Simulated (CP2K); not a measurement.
# Core excitations of cyclohexane

Aim: the absorption lines of gas-phase cyclohexane (C K edge), atom by atom, and how they depend on functional, basis and the core-level correction.

Program: CP2K 2026.2. Level of theory: linear-response TDDFT with core-valence separation, all-electron GAPW. Results are calculated unless marked as measured.

### Step 1. Starting point

Bond lengths: C1–C2 1.526 Å, C2–C3 1.526 Å, C3–C4 1.526 Å, C4–C5 1.526 Å, C1–C6 1.526 Å, C5–C6 1.526 Å, C1–H7 1.097 Å, C1–H8 1.096 Å, C2–H9 1.096 Å, C2–H10 1.097 Å, C3–H11 1.097 Å, C3–H12 1.096 Å, C4–H13 1.096 Å, C4–H14 1.097 Å. Angles: C1–C2–C3 111.6°, C1–C2–H9 109.7°, C1–C2–H10 109.4°, C3–C2–H9 109.7°, C3–C2–H10 109.4°, H9–C2–H10 106.9°, C2–C1–C6 111.6°, C2–C1–H7 109.4°, C2–C1–H8 109.7°, C6–C1–H7 109.4°, C6–C1–H8 109.7°, H7–C1–H8 107.0°, C2–C3–C4 111.6°, C2–C3–H11 109.4°.

### Step 2. Geometry

The start structure is a rough guess, built from the bonding pattern.

The input, run.inp:

```
&GLOBAL
  PROJECT mol
  RUN_TYPE GEO_OPT
  PRINT_LEVEL LOW
  PREFERRED_DIAG_LIBRARY SCALAPACK
&END GLOBAL
&MOTION
  &GEO_OPT
    OPTIMIZER BFGS
    MAX_ITER 60
    MAX_FORCE 6.0E-4
    MAX_DR 6.0E-3
    RMS_DR 3.0E-3
  &END GEO_OPT
&END MOTION
&FORCE_EVAL
  &DFT
    BASIS_SET_FILE_NAME BASIS_MOLOPT_UZH
    POTENTIAL_FILE_NAME POTENTIAL_UZH
    CHARGE 0
    &MGRID
      CUTOFF 320
      REL_CUTOFF 40
    &END MGRID
    &SCF
      EPS_SCF 1.0E-6
      MAX_SCF 60
    &END SCF
    &XC
      &XC_FUNCTIONAL PBE
      &END XC_FUNCTIONAL
    &END XC
  &END DFT
  &SUBSYS
    &CELL
      ABC 12 12 12
      PERIODIC XYZ
    &END CELL
    &TOPOLOGY
      &CENTER_COORDINATES
      &END CENTER_COORDINATES
    &END TOPOLOGY
    &COORD
      C    -0.677300    1.127400   -0.668600
      C     0.751300    1.261100   -0.148000
      C     1.468100   -0.086100   -0.118800
      C     0.677300   -1.127400    0.668600
      C    -0.751300   -1.261100    0.148000
      C    -1.468100    0.086100    0.118800
      H    -0.653800    0.842600   -1.727800
      H    -1.183700    2.097400   -0.609700
      H     1.309500    1.962500   -0.778300
      H     0.732200    1.685600    0.863400
      H     1.616900   -0.441900   -1.145800
      H     2.462800    0.034700    0.324800
      H     1.183700   -2.097400    0.609700
      H     0.653800   -0.842600    1.727800
      H    -1.309500   -1.962500    0.778300
      H    -0.732200   -1.685600   -0.863400
      H    -1.616900    0.441900    1.145800
      H    -2.462800   -0.034700   -0.324800
    &END COORD
    &KIND C
      BASIS_SET TZV2P-MOLOPT-PBE-GTH-q4
      POTENTIAL GTH-PBE-q4
    &END KIND
    &KIND H
      BASIS_SET TZV2P-MOLOPT-PBE-GTH-q1
      POTENTIAL GTH-PBE-q1
    &END KIND
  &END SUBSYS
&END FORCE_EVAL
```

Started as:

```
$ OMP_NUM_THREADS=2 cp2k.psmp -i run.inp -o run.out
```

Numbers of over 12 decimals in the logs are rounded to 6 here.

What it wrote:

```text
 [... set-up and first SCF ...]
    13 DIIS/Diag.  0.46E-06    1.1     0.00000091       -41.2884705716 -4.54E-12
  *** SCF run converged in    13 steps ***
  Electronic density on regular grids:        -36.0000000000       -0.0000000000
  Core density on regular grids:               35.9999999972       -0.0000000028
  Total charge density on r-space grids:       -0.0000000028
  Total charge density g-space grids:          -0.0000000028
  Overlap energy of the core charge distribution:               3.30117e-06
[...]
Total charge density on r-space grids:       -0.0000000028
  Total charge density g-space grids:          -0.0000000028
  Overlap energy of the core charge distribution:               2.79047e-06
  Self energy of the core charge distribution:                -96.865937
  Core Hamiltonian energy:                                     31.182170
  Hartree energy:                                              39.248034
  Exchange-correlation energy:                                -14.853416
  Total energy:                                               -41.289146
 ENERGY| Total FORCE_EVAL ( QS ) energy [hartree]            -41.289146
```

Elapsed: 55 s, on 2 threads of Arm Neoverse V2, shared host; peak memory 1 GiB; 92 s of CPU time.

The optimisation converged. Bond lengths (Å): C1–C2 1.535, C1–C6 1.535, C2–C3 1.535, C3–C4 1.535, C4–C5 1.535, C5–C6 1.535, C–H 1.101 to 1.104.

### Step 3. C K edge, PBEh(45%), aug-cc-pVDZ

One atom of each bonding pattern is excited: C1 (bonded to 2 C and 2 H), counted 6 times.

The input, run.inp:

```
&GLOBAL
  PROJECT mol
  RUN_TYPE ENERGY
  PRINT_LEVEL LOW
  PREFERRED_DIAG_LIBRARY SCALAPACK
&END GLOBAL
&FORCE_EVAL
  &DFT
    BASIS_SET_FILE_NAME EMSL_BASIS_SETS
    POTENTIAL_FILE_NAME POTENTIAL
    AUTO_BASIS RI_XAS MEDIUM
    CHARGE 0
    &MGRID
      CUTOFF 300
      REL_CUTOFF 50
      NGRIDS 5
    &END MGRID
    &QS
      METHOD GAPW
    &END QS
    &POISSON
      PERIODIC NONE
      PSOLVER WAVELET
    &END POISSON
    &SCF
      SCF_GUESS ATOMIC
      EPS_SCF 1.0E-07
      MAX_SCF 60
    &END SCF
    &XC
      &XC_FUNCTIONAL
        &HYB_GGA_XC_PBEH
          _BETA 0.45
        &END HYB_GGA_XC_PBEH
      &END XC_FUNCTIONAL
      &HF
        FRACTION 0.45
        &MEMORY
          MAX_MEMORY 6000
        &END MEMORY
      &END HF
    &END XC
    &XAS_TDP
      &DONOR_STATES
        DEFINE_EXCITED BY_INDEX
        ATOM_LIST 1
        STATE_TYPES 1s
        N_SEARCH 6
        LOCALIZE
      &END DONOR_STATES
      TAMM_DANCOFF T
      N_EXCITED 30
      GRID C 150 200
      &KERNEL
        RI_REGION 3
        &XC_FUNCTIONAL
          &HYB_GGA_XC_PBEH
            _BETA 0.45
          &END HYB_GGA_XC_PBEH
        &END XC_FUNCTIONAL
        &EXACT_EXCHANGE
          FRACTION 0.45
        &END EXACT_EXCHANGE
      &END KERNEL
    &END XAS_TDP
    &LOCALIZE
    &END LOCALIZE
  &END DFT
  &SUBSYS
    &CELL
      ABC 13 13 13
      PERIODIC NONE
    &END CELL
    &TOPOLOGY
      &CENTER_COORDINATES
      &END CENTER_COORDINATES
    &END TOPOLOGY
    &COORD
      C    -0.681054    1.134388   -0.670765
      C     0.756158    1.268981   -0.149847
      C     1.476741   -0.085666   -0.118315
      C     0.681054   -1.134388    0.670765
      C    -0.756158   -1.268981    0.149847
      C    -1.476741    0.085666    0.118315
      H    -0.655070    0.843767   -1.735733
      H    -1.192283    2.108704   -0.628118
      H     1.318993    1.983355   -0.770513
      H     0.734504    1.692338    0.869632
      H     1.621929   -0.443659   -1.152702
      H     2.482968    0.030072    0.313571
      H     1.192283   -2.108704    0.628118
      H     0.655070   -0.843767    1.735733
      H    -1.318993   -1.983355    0.770513
      H    -0.734504   -1.692338   -0.869632
      H    -1.621929    0.443659    1.152702
      H    -2.482968   -0.030072   -0.313571
    &END COORD
    &KIND C
      BASIS_SET aug-cc-pVDZ
      POTENTIAL ALL
    &END KIND
    &KIND H
      BASIS_SET aug-cc-pVDZ
      POTENTIAL ALL
    &END KIND
  &END SUBSYS
&END FORCE_EVAL
```

What it wrote:

```text
[banner, memory and clock lines left out]
 [... set-up lines ...]
 [... banner ...]
 TOTAL NUMBERS AND MAXIMUM NUMBERS
  Total number of            - Atomic kinds:                                   2
                             - Atoms:                                         18
                             - Shell sets:                                   108
                             - Shells:                                       114
                             - Primitive Cartesian functions:                186
                             - Cartesian basis functions:                    258
                             - Spherical basis functions:                    246
  Maximum angular momentum of the orbital basis functions:                     2
 SCF PARAMETERS         Density guess:                                    ATOMIC
                        max_scf:                                              60
                        max_scf_history:                                       0
                        max_diis:                                              4
                        eps_scf:                                        1.00E-07
                        eps_scf_history:                                0.00E+00
                        eps_diis:                                       1.00E-01
                        eps_eigval:                                     1.00E-05
                        level_shift [a.u.]:                             0.000000
                        Mixing method:                           DIRECT_P_MIXING
                        No outer SCF
 Extrapolation method: initial_guess
 Number of electrons:                                                         48
 Number of occupied orbitals:                                                 24
 Number of molecular orbitals:                                                24
 Number of orbital functions:                                                246
 Number of independent orbital functions:                                    246
 SCF WAVEFUNCTION OPTIMIZATION
  Step     Update method      Time    Convergence         Total energy    Change
     1 P_Mix/Diag. 0.40E+00   28.3     0.43682086      -237.5930247637 -2.38E+02
     2 P_Mix/Diag. 0.40E+00    4.8     0.25523234      -236.5287664095  1.06E+00
     3 P_Mix/Diag. 0.40E+00    4.7     0.17033809      -236.0707147103  4.58E-01
     4 P_Mix/Diag. 0.40E+00    4.7     0.11023691      -235.8649168718  2.06E-01
     5 P_Mix/Diag. 0.40E+00    4.7     0.07077416      -235.7670222886  9.79E-02
     6 DIIS/Diag.  0.34E-02    4.7     0.05056198      -235.7177490933  4.93E-02
     7 DIIS/Diag.  0.27E-03    4.8     0.00143166      -235.6578209152  5.99E-02
     8 DIIS/Diag.  0.58E-04    4.8     0.00021917      -235.6578215331 -6.18E-07
     9 DIIS/Diag.  0.67E-04    4.8     0.00008377      -235.6578215410 -7.94E-09
    10 DIIS/Diag.  0.26E-04    4.8     0.00004229      -235.6578215493 -8.32E-09
    11 DIIS/Diag.  0.41E-05    4.7     0.00000219      -235.6578215536 -4.27E-09
    12 DIIS/Diag.  0.12E-05    4.8     0.00000046      -235.6578215536 -3.56E-11
    13 DIIS/Diag.  0.21E-06    4.8     0.00000012      -235.6578215536 -3.38E-12
    14 DIIS/Diag.  0.34E-07    4.8     0.00000004      -235.6578215536 -1.71E-13
  *** SCF run converged in    14 steps ***
  Electronic density on regular grids:        -36.7302411603       11.2697588397
  Core density on regular grids:               48.0000000000       -0.0000000000
  Hard and soft densities (Lebedev):         -266.6257907890     -255.3560316500
  Total Rho_soft + Rho1_hard - Rho1_soft      -48.0000002993
  Total charge density (r-space):              -0.0000002993
  Total Rho_soft + Rho0_soft (g-space):        -0.0000003800
  Overlap energy of the core charge distribution:               7.89958e-06
  Self energy of the core charge distribution:               -191.602167
  Core Hamiltonian energy:                                    -37.932154
  Hartree energy:                                              78.030938
  Exchange-correlation energy:                                 -9.055306
  Hartree-Fock Exchange energy:                               -15.936127
  GAPW| Exc from hard and soft atomic rho1:                   -11.862588
  GAPW| local Eh = 1 center integrals:                        -47.300424
  Total energy:                                              -235.657822
  !===========================================================================!
  !                              XAS TDP                                      !
  !    Starting TDDFPT driven X-rays absorption spectroscopy calculations     !
  !===========================================================================!
  # Create and initialize the XAS_TDP environment
 LOCALIZE| The spread relative to a set of orbitals is computed
 LOCALIZE| Orbitals to be localized: Those with index between          1 and        6
 LOCALIZE| Spread defined by the Berry phase operator
 LOCALIZE| Optimal unitary transformation generated by Jacobi algorithm
  XAS_TDP| Reference calculation: Restricted Closed-Shell Kohn-Sham
  XAS_TDP| Tamm-Dancoff Approximation (TDA): On
  XAS_TDP| Transition Dipole Representation: VELOCITY
  XAS_TDP| EPS_PGF_XAS: 1.0E-05 (= EPS_PGF_ORB)
  XAS_TDP| EPS_FILTER: 1.0E-10
  XAS_TDP| Radial Grid(s) Info: Kind,  na,  nr
                                   C, 150, 200
  XAS_TDP| RI Region's Radius:  3.00 Ang
  XAS_TDP| XC Kernel Functional(s) used for the kernel:
 [... set-up lines ...]
  XAS_TDP| Exact Exchange Kernel: Yes
  EXACT_EXCHANGE| Scale: 0.450
  EXACT_EXCHANGE| Potential : Coulomb
  EXACT_EXCHANGE| EPS_SCREENING: 1.0E-08
  XAS_TDP| Overlap matrix occupation:  1.00
  # Localizing core orbitals for better identification
    Spread Functional     sum_in -w_i ln(|z_in|^2)    sum_in w_i(1-|z_in|^2)
                          sum_in w_i(1-|z_in|^2)/n
    Initial Spread (Berry) :                49.4278438021       43.6351062234
                                             7.2725177039
    Localization by iterative Jacobi rotation
    Localization  for spin   1 converged in      4 iterations
    Spread Functional     sum_in -w_i ln(|z_in|^2)    sum_in w_i(1-|z_in|^2)
                          sum_in w_i(1-|z_in|^2)/n
    Total Spread (Berry) :                   0.5904704970        0.5898374170
                                             0.0983062362
  # Diagonalize localized MOs wrt the KS matrix in the subspace of each excited
    atom for better donor state identification.
  # Assign the relevant subset of the    6  lowest energy MOs to excited atoms
                    Associated    Associated        Distance to   MO spread (Ang^2)
  Spin  MO index    atom index     atom kind    MO center (Ang)   -w_i ln(|z_ij|^2)
     1         3             1             C          4.953E-06           2.756E-02
  # Integrating the xc kernel on the atomic grids ...
      Excited atom, natoms in RI_REGION:
                 1                   14
  # Computing the RI 3-center Coulomb integrals ...
  # Computing the RI 3-center Exchange integrals for batch    1(/   1) of 1 atoms of kind: C
  # Start of calculations for donor state of type 1s for atom   1 of kind C
    The following localized MO(s) have been associated with the donor state(s)
    based on the overlap with the components of a minimal STO basis:
                                             Spin   MO index     overlap(sum)
                                                1          3          0.98944
    The next best overlap for spin 1 is 0.00000 for MO with index    1
    Mulliken population analysis retricted to the associated MO(s) yields:
                                                  Spin  MO index     charge
                                                     1         3      0.989
    Calculations done:
    First singlet XAS excitation energy (eV):                283.632847
  !===========================================================================!
  !     End of TDDFPT driven X-rays absorption spectroscopy calculations      !
  !===========================================================================!
 ENERGY| Total FORCE_EVAL ( QS ) energy [hartree]           -235.657822
```

Elapsed: 97 s, on 2 threads; peak memory 3.1 GiB; 3 min of CPU time.

246 basis functions. The leading line of an atom is its first one with 35 % of the strongest within 2.5 eV of its lowest line over the strength cut. The first lines with a strength over 0.0015, states within 0.01 eV together:

| atom | energy (eV) | states | strength, one atom |
| --- | --- | --- | --- |
| C1 (bonded to 2 C and 2 H), 6 alike | 283.63 | 1 | 0.0095 |
|  | 284.10 | 1 | 0.0150 |
|  | 284.69 | 1 | 0.0016 |
|  | 285.17 | 1 | 0.0070 |
|  | 286.08 | 1 | 0.0069 |
|  | 286.18 | 1 | 0.0045 |
|  | 286.24 | 1 | 0.0035 |

On this uncorrected scale the thresholds (GW2X ionisation energy less its shift, from the run below) lie at C1 285.5 eV; lines above them are discretised continuum.

Broadened with Gaussians of full width 0.5 eV, alike atoms added (oscillator strength per eV; rows of zeros left out):

```
E (eV)    sum
283.00  0.001
283.25  0.021
283.50  0.091
283.75  0.137
284.00  0.176
284.25  0.135
284.50  0.047
284.75  0.037
285.00  0.068
285.25  0.087
285.50  0.044
285.75  0.042
286.00  0.135
286.25  0.204
286.50  0.206
286.75  0.198
287.00  0.208
287.25  0.201
287.50  0.149
287.75  0.196
288.00  0.251
288.25  0.222
288.50  0.116
```

### Step 4. GW2X correction, C K edge

Changed: GW2X switched on. The orbitals of the earlier run with this functional and basis are copied in, so most of the SCF is skipped.

run.inp, as its differences from that of step 3:

```diff
@@ -25,3 +25,3 @@
     &SCF
-      SCF_GUESS ATOMIC
+      SCF_GUESS RESTART
       EPS_SCF 1.0E-07
@@ -64,2 +64,4 @@
       &END KERNEL
+      &GW2X
+      &END GW2X
     &END XAS_TDP
```

What it wrote:

```text
 [... SCF ...]
 Total energy:                                              -235.657822
 [...]
  # Start of calculations for donor state of type 1s for atom   1 of kind C
    The following localized MO(s) have been associated with the donor state(s)
    based on the overlap with the components of a minimal STO basis:
                                             Spin   MO index     overlap(sum)
                                                1          3          0.98944
    The next best overlap for spin 1 is 0.00000 for MO with index    1
    Mulliken population analysis retricted to the associated MO(s) yields:
                                                  Spin  MO index     charge
                                                     1         3      0.989
    - GW2X correction for donor MO with spin  1 and MO index    3:
                             iteration                convergence (eV)
                                     1                       11.677407
                                     2                        1.474312
                                     3                        0.011207
                                     4                        0.000001
      Final GW2X shift for this donor MO (eV):   5.925259
    Calculations done:
    First singlet XAS excitation energy (eV):                289.558106
    Ionization potentials for XPS (GW2X):                    291.439191
  !===========================================================================!
  !     End of TDDFPT driven X-rays absorption spectroscopy calculations      !
  !===========================================================================!
 ENERGY| Total FORCE_EVAL ( QS ) energy [hartree]           -234.217416
```

Elapsed: 39 s, on 2 threads; peak memory 3.2 GiB.

The closing ENERGY line (-234.217 Ha) differs from the SCF total energy (-235.658 Ha); it is printed after the GW2X step and isn't used here.

Against PBEh(45%) in aug-cc-pVDZ, the leading line moves by +5.93 eV, to 289.56 eV.

```csv
atom,GW2X shift (eV),core ionisation energy (eV),leading line (eV),term value (eV)
C1,5.93,291.44,289.56,1.88
```

### Step 5. Another functional, C K edge

Changed: functional from PBEh(45%) to PBE0.

run.inp, as its differences from that of step 3:

```diff
@@ -32,3 +32,2 @@
         &HYB_GGA_XC_PBEH
-          _BETA 0.45
         &END HYB_GGA_XC_PBEH
@@ -36,3 +35,3 @@
       &HF
-        FRACTION 0.45
+        FRACTION 0.25
         &MEMORY
@@ -57,3 +56,2 @@
           &HYB_GGA_XC_PBEH
-            _BETA 0.45
           &END HYB_GGA_XC_PBEH
@@ -61,3 +59,3 @@
         &EXACT_EXCHANGE
-          FRACTION 0.45
+          FRACTION 0.25
         &END EXACT_EXCHANGE
```

What it wrote:

```text
 [... SCF ...]
 Total energy:                                              -235.611194
 [...]
  # Start of calculations for donor state of type 1s for atom   1 of kind C
    The following localized MO(s) have been associated with the donor state(s)
    based on the overlap with the components of a minimal STO basis:
                                             Spin   MO index     overlap(sum)
                                                1          3          0.98755
    The next best overlap for spin 1 is 0.00000 for MO with index    1
    Mulliken population analysis retricted to the associated MO(s) yields:
                                                  Spin  MO index     charge
                                                     1         3      0.987
    Calculations done:
    First singlet XAS excitation energy (eV):                277.053558
  !===========================================================================!
  !     End of TDDFPT driven X-rays absorption spectroscopy calculations      !
  !===========================================================================!
 ENERGY| Total FORCE_EVAL ( QS ) energy [hartree]           -235.611194
```

Run time: 93 s. Hardware: 2 threads; peak memory 3.1 GiB.

Against PBEh(45%) in aug-cc-pVDZ, the leading line moves by -6.58 eV, to 277.05 eV; the strength of C1's goes from 0.0095 to 0.0039. The next line of C1 over the strength cut lies 0.41 eV higher, against 0.47.

(Continued in part 2 of 2.)

[Banner, clock and machine lines of the logs are left out without a mark of their own.]

[Logs are printed without paths, hosts, clocks, repeated set-up lines and the standing remarks that a program may print on its own settings, such as how far it seeks lower states.]

[Hosts, paths, dates, database ids (printed as entryN), source tags and the programs' standing remarks are cut or masked in the printed files.]
